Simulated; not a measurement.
## Sr on Pb(100): change of the work function: cost of one run

Plane-wave DFT, PBE, built-in PAW. The cell holds 37 atoms.

input.yaml

```yaml
crystal:
  lattice:
    - [10.5005357007, 0.0, 0.0]
    - [0.0, 10.5005357007, 0.0]
    - [0.0, 0.0, 28.1335699067]
  atoms:
    - { symbol: Pb, position: [0.1666666667, 0.1666666667, 0.3199025232] }
    - { symbol: Pb, position: [0.0, 0.0, 0.4078757171] }
    - { symbol: Pb, position: [0.1666666667, 0.1666666667, 0.5042185264] }
[... 28 atom lines left out ...]
    - { symbol: Pb, position: [0.6666666667, 0.3333333333, 0.5881310032] }
    - { symbol: Pb, position: [0.8333333333, 0.8333333333, 0.3199025232] }
    - { symbol: Pb, position: [0.6666666667, 0.6666666667, 0.4078757171] }
    - { symbol: Pb, position: [0.8333333333, 0.8333333333, 0.5042185264] }
    - { symbol: Pb, position: [0.6666666667, 0.6666666667, 0.5881310032] }
    - { symbol: Sr, position: [0.1666666667, 0.1666666667, 0.6800974768] }
kpoints:
  mp_grid: { grid: [3, 3, 1] }
hamiltonian:
  xc: pbe
scf:
  occupations: { method: fermi_dirac, width: 0.1 }
  convergence: { dr2_threshold: 1.0e-08 }
efield:
  axis: 3
  dipole_correction: true
  ramp_position: 0.97
  ramp_width: 0.06
relax:
  f_tol: 0.02
  max_steps: 60
  constraints:
    - { sites: [0, 1, 4, 5, 8, 9, 12, 13, 16, 17, 20, 21, 24, 25, 28, 29, 32, 33] }
output:
  bader: true
  write_potential: true
  write_density: true
  volumetric_format: npy
```

Launch:

```sh
$ dft run input.yaml --threads 4 --pin off --max-ram 12288MiB --backend cpu --events-out ev --progress --plain --runs-dir out
```

The cutoff in use is 420 eV. For reference, a run of the same kind (17 atoms, 6 k-points, 141 bands and 26,963 plane waves; 46 SCF cycles) took 4 min and 4.1 GiB on the same hardware.

What time and memory should one allow on 4 threads of Arm Neoverse V1, shared host?

A cutoff of 420 eV is a sphere of radius 10.5 Å⁻¹, so a cell of 3102 Å³ holds about V·G³/6π² = 60,624 plane waves. At two electrons a band, the 514 electrons need 257 bands, and 52 more are carried. Symmetry cuts the 3×3×1 mesh from 9 to 3 points. The run has 3 k-points, 309 bands and 60,731 plane waves. Taking the work of a cycle as k-points × spins × bands × plane waves, that is 2.5 times the reference, or 9.9 min at the reference's 46 cycles. The run needed 45 SCF cycles over 5 ionic steps, which makes it about 9.6 min. One copy of the wavefunctions takes 0.84 GiB at 16 bytes a coefficient, against 0.34 GiB in the reference; grids, projectors and work arrays come on top. Measured: about 15 min, with a peak of 8.7 GiB. The run took longer than the estimate, which leaves out the steps that grow as the square of the band count.

[Logs are printed without paths, hosts, clocks, repeated set-up lines and the standing remarks that a program may print on its own settings, such as how far it seeks lower states.]

[Hosts, paths, dates, database ids (printed as entryN), source tags and the programs' standing remarks are cut or masked in the printed files.]

[Maps of the electrostatic potential energy from the program leave out the sawtooth potential of an applied field or a dipole correction, so their vacuum need not be flat; planar profiles and work functions include it.]
